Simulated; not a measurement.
# NO on Ta(110): change of the work function, part 3 of 5

How does NO on the longbridge site change the work function of Ta(110) as the layer fills?

Plane-wave DFT, LDA, built-in PAW (the session's first sound run).

So far, work function, upper face (eV): step 2 (the clean slab) 4.93; step 3 (18 atoms, coverage 0.25 ML, cell 2x2) 5.99.

## Step 4: The covered slab, k-mesh 6×6×1, coverage 0.5 ML

System of this step: NO/Ta(110). The cell holds 20 atoms: 16 Ta, 2 N and 2 O. Cell: a = 5.733 Å, b = 5.733 Å, c = 27.679 Å, α = 90.0°, β = 90.0°, γ = 70.5°. Vacuum lies along c.

Another coverage, to see how the dipoles act on each other as their distance changes.

Contents of input.yaml:

```yaml
crystal:
  lattice:
    - [4.6810468914, -3.31, 0.0]
    - [4.6810468914, 3.31, 0.0]
    - [0.0, 0.0, 27.6785811066]
  atoms:
    - { symbol: Ta, position: [0.0, 0.0, 0.3251611766] }
    - { symbol: Ta, position: [0.25, 0.25, 0.4097219942] }
    - { symbol: Ta, position: [0.0, 0.0, 0.4910577851] }
    - { symbol: Ta, position: [0.25, 0.25, 0.5689129613] }
    - { symbol: Ta, position: [0.0, 0.5, 0.3251611766] }
    - { symbol: Ta, position: [0.25, 0.75, 0.4097219942] }
    - { symbol: Ta, position: [0.0, 0.5, 0.4910577851] }
    - { symbol: Ta, position: [0.25, 0.75, 0.5689129613] }
    - { symbol: Ta, position: [0.5, 0.0, 0.3251611766] }
    - { symbol: Ta, position: [0.75, 0.25, 0.4097219942] }
    - { symbol: Ta, position: [0.5, 0.0, 0.4910577851] }
    - { symbol: Ta, position: [0.75, 0.25, 0.5689129613] }
    - { symbol: Ta, position: [0.5, 0.5, 0.3251611766] }
    - { symbol: Ta, position: [0.75, 0.75, 0.4097219942] }
    - { symbol: Ta, position: [0.5, 0.5, 0.4910577851] }
    - { symbol: Ta, position: [0.75, 0.75, 0.5689129613] }
    - { symbol: "N", position: [0.0, 0.0, 0.6322065802] }
    - { symbol: "N", position: [0.5, 0.5, 0.6322065802] }
    - { symbol: O, position: [0.0, 0.0, 0.6748388234] }
    - { symbol: O, position: [0.5, 0.5, 0.6748388234] }
kpoints:
  mp_grid: { grid: [6, 6, 1] }
hamiltonian:
  xc: lda
scf:
  occupations: { method: fermi_dirac, width: 0.1 }
  convergence: { dr2_threshold: 1.0e-08 }
efield:
  axis: 3
  dipole_correction: true
  ramp_position: 0.97
  ramp_width: 0.06
relax:
  f_tol: 0.02
  max_steps: 60
  constraints: [{ sites: [0, 1, 4, 5, 8, 9, 12, 13] }]
output:
  bader: true
  dos: { projected: true, e_range: [-8, 4] }
  write_potential: true
  write_density: true
  volumetric_format: npy
```

On the command line:

```sh
dft run input.yaml --threads 4 --pin off --max-ram 6144MiB --backend cpu --events-out ev --progress --plain --runs-dir out
```

Numbers of over 12 decimals in the logs are rounded to 6 here.

Log:

```text
[...]
Crystal: 20 atoms, lattice volume = 857.719 Å³
Basis set: ecut = 420 eV, 16785 PW (Γ)
Bands: 138, of which v1, the nominal top of the filled ones, is band 115 counted from 1 (114 counted from 0)
Symmetry: 8 space group operations
[...]
k-points: 13 of 36
[...]
SCF iter   1: F=—  HF=-156767.360942 eV  |F-HF|=—  |Δ(HF+E_count)|=         —  Δρ=1.60e-2  dr2=1.52e1  ethr=1.77e-3  p=-0.148 e·Å  D=-3.12e-2 V/Å  ΔV_dip=0.86 eV  dr2_dipole=2.60e-2  V_vac-E_F(+/−)=6.27/5.41 eV  ⟨swp⟩=9.9  Hψ=9180  notcnv=0
[...]
SCF iter  10: F=-156766.857719 eV  HF=-156766.857719 eV  |F-HF|=9.90e-10  |Δ(HF+E_count)|=   6.94e-8  Δρ=6.06e-7  dr2=3.90e-9  ethr=4.35e-12  p=-0.157 e·Å  D=-3.31e-2 V/Å  ΔV_dip=0.92 eV  dr2_dipole=3.13e-11  V_vac-E_F(+/−)=5.93/5.02 eV  ⟨swp⟩=13.2  Hψ=13892  notcnv=0
SCF 1 converged in 10 iterations: F = -156766.857719 eV  dr2 = 3.90e-9
[...]
relax step   1: F+E_penalty+E_count = -156766.85771871 eV  Δ(F+E_penalty+E_count) = +0.000e0 eV  max|allowed force component| = 3.346e0 eV/Å  Δτ_max = 0.0000 Å  (10 SCF iters, accepted)
[...]
SCF iter   1: F=—  HF=-156768.784649 eV  |F-HF|=—  |Δ(HF+E_count)|=         —  Δρ=2.08e-2  dr2=1.63e1  ethr=3.10e-3  p=-0.157 e·Å  D=-3.31e-2 V/Å  ΔV_dip=0.92 eV  dr2_dipole=4.45e0  V_vac-E_F(+/−)=5.96/5.04 eV  ⟨swp⟩=6.7  Hψ=5235  notcnv=0  defer=2
[...]
SCF iter  11: F=-156768.127215 eV  HF=-156768.127215 eV  |F-HF|=2.04e-9  |Δ(HF+E_count)|=   2.39e-9  Δρ=6.46e-7  dr2=5.95e-9  ethr=4.35e-12  p=-0.221 e·Å  D=-4.65e-2 V/Å  ΔV_dip=1.29 eV  dr2_dipole=3.03e-10  V_vac-E_F(+/−)=6.30/5.01 eV  ⟨swp⟩=13.9  Hψ=14031  notcnv=0
SCF 2 converged in 11 iterations: F = -156768.127215 eV  dr2 = 5.95e-9
[...]
relax step   2: F+E_penalty+E_count = -156768.12721461 eV  Δ(F+E_penalty+E_count) = -1.269e0 eV  max|allowed force component| = 2.398e0 eV/Å  Δτ_max = 0.1952 Å  (11 SCF iters, accepted)
SCF iter   1: F=—  HF=-156768.746878 eV  |F-HF|=—  |Δ(HF+E_count)|=         —  Δρ=1.86e-2  dr2=7.84e0  ethr=3.10e-3  p=-0.221 e·Å  D=-4.65e-2 V/Å  ΔV_dip=1.29 eV  dr2_dipole=3.16e0  V_vac-E_F(+/−)=6.35/5.06 eV  ⟨swp⟩=6.0  Hψ=5027  notcnv=0  defer=4
[...]
SCF iter  10: F=-156768.471004 eV  HF=-156768.471004 eV  |F-HF|=1.22e-9  |Δ(HF+E_count)|=   3.84e-8  Δρ=5.27e-7  dr2=3.34e-9  ethr=4.35e-12  p=-0.258 e·Å  D=-5.45e-2 V/Å  ΔV_dip=1.51 eV  dr2_dipole=3.04e-11  V_vac-E_F(+/−)=6.52/5.01 eV  ⟨swp⟩=14.7  Hψ=14675  notcnv=0
SCF 3 converged in 10 iterations: F = -156768.471004 eV  dr2 = 3.34e-9
[...]
relax step   3: F+E_penalty+E_count = -156768.47100423 eV  Δ(F+E_penalty+E_count) = -3.438e-1 eV  max|allowed force component| = 6.917e-1 eV/Å  Δτ_max = 0.1948 Å  (10 SCF iters, accepted)
[...]
relax step   4: F+E_penalty+E_count = -156768.52571474 eV  Δ(F+E_penalty+E_count) = -5.471e-2 eV  max|allowed force component| = 1.281e-1 eV/Å  Δτ_max = 0.1272 Å  (10 SCF iters, accepted)
SCF iter   1: F=—  HF=-156768.531464 eV  |F-HF|=—  |Δ(HF+E_count)|=         —  Δρ=1.09e-3  dr2=1.04e-1  ethr=7.11e-5  p=-0.272 e·Å  D=-5.73e-2 V/Å  ΔV_dip=1.59 eV  dr2_dipole=2.85e-2  V_vac-E_F(+/−)=6.62/5.03 eV  ⟨swp⟩=2.2  Hψ=2933  notcnv=0  defer=2
[...]
SCF iter   9: F=-156768.528811 eV  HF=-156768.528811 eV  |F-HF|=2.30e-9  |Δ(HF+E_count)|=   1.23e-8  Δρ=3.21e-7  dr2=1.23e-9  ethr=4.35e-12  p=-0.274 e·Å  D=-5.78e-2 V/Å  ΔV_dip=1.60 eV  dr2_dipole=8.13e-11  V_vac-E_F(+/−)=6.63/5.03 eV  ⟨swp⟩=9.3  Hψ=11319  notcnv=0
SCF 5 converged in 9 iterations: F = -156768.528811 eV  dr2 = 1.23e-9
relax step   5: F+E_penalty+E_count = -156768.52881065 eV  Δ(F+E_penalty+E_count) = -3.096e-3 eV  max|allowed force component| = 1.494e-2 eV/Å  Δτ_max = 0.0179 Å  (9 SCF iters, accepted)
[...]
SCF converged after 9 iterations
Free energy (F): -156768.528811 eV
[...]
Internal energy: -156767.806005 eV  (E = F + TS)
E sigma→0 (E₀):  -156768.167408 eV
Entropy (-TS):   -0.722806 eV (-36.140 meV/atom)
Fermi energy:    2.861738 eV
Dipole field:    D = -0.057850 V/Å  (p = -0.274213 e·Å, saw-weighted, corrected)
Work function:   Φ+ = 6.6273 eV   Φ− = 5.0261 eV
[...]
--- Forces (eV/Å), atoms counted from 1 ---
  atom   1  Ta    -0.00000000     0.00000000     0.97203057
  atom   2  Ta     0.00000000     0.00000000    -0.78151457
  atom   3  Ta    -0.00000000     0.00000000     0.01452304
  atom   4  Ta    -0.00000000    -0.00000000     0.01494291
  atom   5  Ta    -0.00000000     0.00000000     0.90714394
  atom   6  Ta     0.00000000    -0.00000000    -1.10849176
  atom   7  Ta     0.00000000     0.00000000    -0.00545287
  atom   8  Ta     0.00000000     0.00000000    -0.01038354
  atom   9  Ta    -0.00000000     0.00000000     0.90714394
  atom  10  Ta     0.00000000    -0.00000000    -1.10849176
  atom  11  Ta     0.00000000     0.00000000    -0.00545287
  atom  12  Ta     0.00000000     0.00000000    -0.01038354
  atom  13  Ta    -0.00000000     0.00000000     0.97203057
  atom  14  Ta     0.00000000     0.00000000    -0.78151457
  atom  15  Ta    -0.00000000     0.00000000     0.01452304
  atom  16  Ta    -0.00000000    -0.00000000     0.01494291
  atom  17  N      0.00000000    -0.00000000    -0.01020249
  atom  18  N      0.00000000    -0.00000000    -0.01020249
  atom  19  O     -0.00000000     0.00000000     0.00750564
  atom  20  O     -0.00000000     0.00000000     0.00750564
  max |Σ_I F_I| component: 2.02e-4 eV/Å
--- Band table (eV; the first three rows and the last of 13) ---
  k-point 0: bands = [... 111 lower, 2.9348, 3.1386, 3.1839, 3.3076, 3.3161, 3.4733, 3.6442, 3.8921, ... 19 higher]
  k-point 1: bands = [... 111 lower, 2.7220, 2.8162, 3.1113, 3.1165, 3.2470, 3.4842, 3.5555, 3.6021, ... 19 higher]
  k-point 2: bands = [... 111 lower, 2.5490, 2.6182, 2.7188, 2.8501, 2.8559, 2.9274, 2.9726, 3.0189, ... 19 higher]
  k-point 12: bands = [... 111 lower, 2.6923, 2.7360, 2.7490, 2.9101, 2.9641, 2.9949, 3.1873, 3.1937, ... 19 higher]
--- Relaxed structure (5 steps of the walk, 5 accepted, 0 SCFs on fresh bases) ---
  F+E_penalty+E_count = -156768.52881065 eV   max|allowed force component| = 1.494e-2 eV/Å
  atoms:
    - { symbol: Ta, position: [0.0, 0.0, 0.3251611766] }
    - { symbol: Ta, position: [0.250000, 0.250000, 0.4097219942] }
    - { symbol: Ta, position: [3.2270350853273223e-19, 3.2270350853273156e-19, 0.489091] }
    - { symbol: Ta, position: [0.250000, 0.250000, 0.573017] }
    - { symbol: Ta, position: [-2.7755575615628914e-17, 0.5, 0.3251611766] }
    - { symbol: Ta, position: [0.25, 0.750000, 0.4097219942] }
    - { symbol: Ta, position: [-2.7755575615628914e-17, 0.5, 0.492760] }
    - { symbol: Ta, position: [0.25, 0.750000, 0.569245] }
    - { symbol: Ta, position: [0.5, -2.7755575615628914e-17, 0.3251611766] }
    - { symbol: Ta, position: [0.750000, 0.25, 0.4097219942] }
    - { symbol: Ta, position: [0.5, -2.7755575615628914e-17, 0.492760] }
    - { symbol: Ta, position: [0.750000, 0.25, 0.569245] }
    - { symbol: Ta, position: [0.500000, 0.500000, 0.3251611766] }
    - { symbol: Ta, position: [0.750000, 0.750000, 0.4097219942] }
    - { symbol: Ta, position: [0.500000, 0.500000, 0.489091] }
    - { symbol: Ta, position: [0.750000, 0.750000, 0.573017] }
    - { symbol: N, position: [2.6841239247922273e-18, 2.6841239247922204e-18, 0.615852] }
    - { symbol: N, position: [0.500000, 0.500000, 0.615852] }
    - { symbol: O, position: [2.3645946398333944e-18, 2.3645946398333913e-18, 0.660431] }
    - { symbol: O, position: [0.500000, 0.500000, 0.660431] }
--- Bader charges: 20 sites ---
  site symbol  charge [e]  shift [e]
     0     Ta     -0.0822     0.0000
     1     Ta      0.0966     0.0000
     2     Ta      0.0252     0.0000
     3     Ta      0.2653     0.0003
     4     Ta     -0.0954     0.0000
     5     Ta      0.0645     0.0000
     6     Ta      0.1362     0.0000
     7     Ta      0.5772     0.0005
     8     Ta     -0.0954     0.0000
     9     Ta      0.0645     0.0000
    10     Ta      0.1362     0.0000
    11     Ta      0.5772     0.0005
    12     Ta     -0.0822     0.0000
    13     Ta      0.0966     0.0000
    14     Ta      0.0253     0.0000
    15     Ta      0.2653     0.0003
    16      N     -0.5812     0.0026
    17      N     -0.5812     0.0026
    18      O     -0.4063     0.0027
    19      O     -0.4063     0.0027
  estimated error of the sums over rays = 8.2e-4 e
```

Elapsed: 7.2 min, on 4 threads of Intel Xeon Platinum 8259CL at 2.50GHz (Skylake/Cascade Lake), shared host; peak memory 3.4 GiB; 28 min of CPU time.

Relaxation path:

```tsv
step	energy less that of the first step (eV)	largest force component (eV/Å)
1	0.0000	3.3460
2	-1.2695	2.3979
3	-1.6133	0.6917
4	-1.6680	0.1281
5	-1.6711	0.0149
```

The run keeps the 8 symmetry operations that it works with, so distortions that break them were not tested.

The atoms that moved most (Å):

```tsv
atom	dx	dy	dz	length
N18	0.000	0.000	-0.453	0.453
N17	0.000	0.000	-0.453	0.453
O20	0.000	0.000	-0.399	0.399
O19	0.000	0.000	-0.399	0.399
Ta4	0.000	0.000	0.114	0.114
Ta16	0.000	0.000	0.114	0.114
Ta15	0.000	0.000	-0.054	0.054
Ta3	0.000	0.000	-0.054	0.054
```

The relaxed structure:

```
Ta N O
1.0
     4.68105   -3.31000    0.00000
     4.68105    3.31000    0.00000
     0.00000    0.00000   27.67858
Ta N O
16 2 2
Cartesian
  0.0000 0.0000 9.0000
  2.3405 0.0000 11.3405
  0.0000 0.0000 13.5374
  2.3405 0.0000 15.8603
  2.3405 1.6550 9.0000
  4.6810 1.6550 11.3405
  2.3405 1.6550 13.6389
  4.6810 1.6550 15.7559
  2.3405 -1.6550 9.0000
  4.6810 -1.6550 11.3405
  2.3405 -1.6550 13.6389
  4.6810 -1.6550 15.7559
  4.6810 0.0000 9.0000
  7.0216 0.0000 11.3405
  4.6810 0.0000 13.5374
  7.0216 0.0000 15.8603
  0.0000 0.0000 17.0459
  4.6810 0.0000 17.0459
  0.0000 0.0000 18.2798
  4.6810 0.0000 18.2798
```

Numbers from this step:

```
energy at zero smearing        : -156768.1674 eV
work function, upper face      : 6.627 eV
work function, lower face      : 5.026 eV
dipole along the normal        : -0.2742 e·Å
step between the vacuum levels : 1.601 eV
```

The density of states has structure finer than the step of the table below, so its rows give means over 0.25 eV, whole bins alone (the curve runs from -8 to 1.98 eV). Peaks (eV: height): -1.500: 51.6, -1.380: 37.4, -1.260: 41.8, -1.170: 49.1, -1.050: 43.0, -0.630: 34.0, -0.570: 31.6.

The density of states by energy, zero at the Fermi level; means over each step:

```tsv
energy (eV)	density of states (states/eV a cell)
-7.75	0.844
-7.50	8.84
-7.25	9.77
-7.00	18.7
-6.75	11.9
-6.50	1.87
-6.25	1.11
-6.00	1.33
-5.75	2.32
-5.50	2.40
-5.25	2.21
-5.00	1.99
-4.75	4.31
-4.50	4.73
-4.25	9.30
-4.00	8.89
-3.75	9.31
-3.50	11.3
-3.25	15.0
-3.00	19.1
-2.75	14.0
-2.50	11.4
-2.25	8.21
-2.00	7.51
-1.75	16.1
-1.50	31.6
-1.25	29.1
-1.00	25.7
-0.75	24.3
-0.50	26.8
-0.25	25.6
0.00	21.2
0.25	18.5
0.50	9.87
0.75	8.80
1.00	12.9
1.25	12.4
1.50	9.33
1.75	10.2
```

Projected DOS per atom over height of the atomic layer and energy from the Fermi level. Layers: Ta4 Ta4 Ta4 Ta4 N2 O2 from below.

Ten even steps from '0' (0.00 states/eV) to '9' (3.16 states/eV), each cell a mean:
```
311100
211200
211100
311101
433312
643402
543403
455402
122200
211100
223200
233200
122100
122100
011000
000000
000000
000000
000000
000199
000166
000000
```
Columns: height of the atomic layer (Å) from 9 to 18.3 (not evenly spaced); rows upwards: energy from the Fermi level (eV) from -7.96 to 1.95.

The relaxation took 5 steps and lowered the energy by 1.7 eV; the largest force on the free atoms ends at 0.015 eV/Å.

The covered face has 6.63 eV, +1.69 eV against the clean one; the bare back face has moved by -0.03 eV, a measure of how thin the slab is.

## Step 5: Adsorbate added, k-mesh 11×11×1, coverage 1 ML

System of this step: NO/Ta(110). The cell holds 6 atoms: 4 Ta, 1 N and 1 O. Cell: a = 2.867 Å, b = 2.867 Å, c = 27.679 Å, α = 90.0°, β = 90.0°, γ = 70.5°. Vacuum lies along c.

Another coverage, to see how the dipoles act on each other as their distance changes.

input.yaml, the sections that differ from step 4:

```yaml
crystal:
  lattice:
    - [2.3405234457, -1.655, 0.0]
    - [2.3405234457, 1.655, 0.0]
    - [0.0, 0.0, 27.6785811066]
  atoms:
    - { symbol: Ta, position: [0.0, 0.0, 0.3251611766] }
    - { symbol: Ta, position: [0.5, 0.5, 0.4097219942] }
    - { symbol: Ta, position: [0.0, 0.0, 0.4910577851] }
    - { symbol: Ta, position: [0.5, 0.5, 0.5689129613] }
    - { symbol: "N", position: [0.0, 0.0, 0.6322065802] }
    - { symbol: O, position: [0.0, 0.0, 0.6748388234] }
kpoints:
  mp_grid: { grid: [11, 11, 1] }
relax:
  f_tol: 0.02
  max_steps: 60
  constraints: [{ sites: [0, 1] }]
output:
  bader: true
  write_potential: true
  write_density: true
  volumetric_format: npy
# hamiltonian, scf, efield: as in step 4
```

Log:

```text
[...]
Crystal: 6 atoms, lattice volume = 214.430 Å³
Basis set: ecut = 420 eV, 4199 PW (Γ)
Bands: 38, of which v1, the nominal top of the filled ones, is band 32 counted from 1 (31 counted from 0)
Symmetry: 4 space group operations
[...]
k-points: 36 of 121
[...]
- { symbol: O, position: [3.2675437703337557e-18, 3.267543770333748e-18, 0.664884] }
--- Bader charges: 6 sites ---
  site symbol  charge [e]  shift [e]
     0     Ta     -0.0871     0.0000
     1     Ta      0.0688     0.0000
     2     Ta      0.0830     0.0000
     3     Ta      0.7252     0.0002
     4      N     -0.4545     0.0007
     5      O     -0.3354     0.0008
  estimated error of the sums over rays = 5.6e-4 e
[key lines of the parts left out:]
SCF converged after 8 iterations
Free energy (F): -39656.306696 eV
Fermi energy:    3.091886 eV
Dipole field:    D = -0.082657 V/Å  (p = -0.097949 e·Å, saw-weighted, corrected)
Work function:   Φ+ = 7.3085 eV   Φ− = 5.0206 eV
```

It took 89 s on 4 threads; peak memory 0.84 GiB.

Relaxation path:

```tsv
step	energy less that of the first step (eV)	largest force component (eV/Å)
1	0.0000	2.9513
2	-0.5301	2.2096
3	-0.6195	0.7298
4	-0.6255	0.3002
5	-0.6263	0.0058
```

Forces are held to the 4 operations that the run works with; a distortion that breaks them can't arise in this run.

The atoms that moved most (Å):

```tsv
atom	dx	dy	dz	length
N5	0.000	0.000	-0.308	0.308
O6	0.000	0.000	-0.276	0.276
Ta4	0.000	0.000	0.111	0.111
Ta3	0.000	0.000	-0.013	0.013
```

Final coordinates:

```xyz
6
Lattice="2.3405 -1.6550 0.0000 2.3405 1.6550 0.0000 0.0000 0.0000 27.6786" Properties=species:S:1:pos:R:3
Ta    0.0000    0.0000    9.0000
Ta    2.3405    0.0000   11.3405
Ta    0.0000    0.0000   13.5790
Ta    2.3405    0.0000   15.8578
N     0.0000    0.0000   17.1904
O     0.0000    0.0000   18.4030
```

The relaxation took 5 steps and lowered the energy by 0.63 eV; the largest force on the free atoms ends at 0.0058 eV/Å.

The covered face has 7.31 eV, +2.37 eV against the clean one; the bare back face has moved by -0.04 eV, a measure of how thin the slab is.

## Step 6: Work function against coverage

This step: plane-wave DFT, LDA, built-in PAW; work function against coverage.

The runs are now put side by side.

This step gave:

```
work function of the clean face     : 4.934 eV
largest change of the work function : 2.374 eV
```

The work function of the covered face by coverage:

```tsv
coverage (adsorbates/nm²)	work function of the covered face (eV)
0.00	4.93
3.23	5.99
6.45	6.63
12.91	7.31
```

The dipole per adsorbate comes from the change of the cell's dipole. Coverage, by row:

```tsv
coverage (1/nm²)	coverage (ML)	work function (eV)	change (eV)	dipole per adsorbate, positive end outwards (debye)	mean height of the added atoms over the highest substrate atom (Å)
3.227	0.25	5.994	1.06	-0.883	1.767
6.454	0.5	6.627	1.693	-0.71	1.803
12.91	1	7.308	2.374	-0.496	1.939
```

[end of part 3 of 5]

[Logs are printed without paths, hosts, clocks, repeated set-up lines and the standing remarks that a program may print on its own settings, such as how far it seeks lower states.]

[Hosts, paths, dates, database ids (printed as entryN), source tags and the programs' standing remarks are cut or masked in the printed files.]

[Maps of the electrostatic potential energy from the program leave out the sawtooth potential of an applied field or a dipole correction, so their vacuum need not be flat; planar profiles and work functions include it.]

[The density of states shown here was stored with 400 of the rows of the run's finer table, so its peaks can read low, often by over a quarter, or be missed, and its means over a window can be off by a tenth or more.]
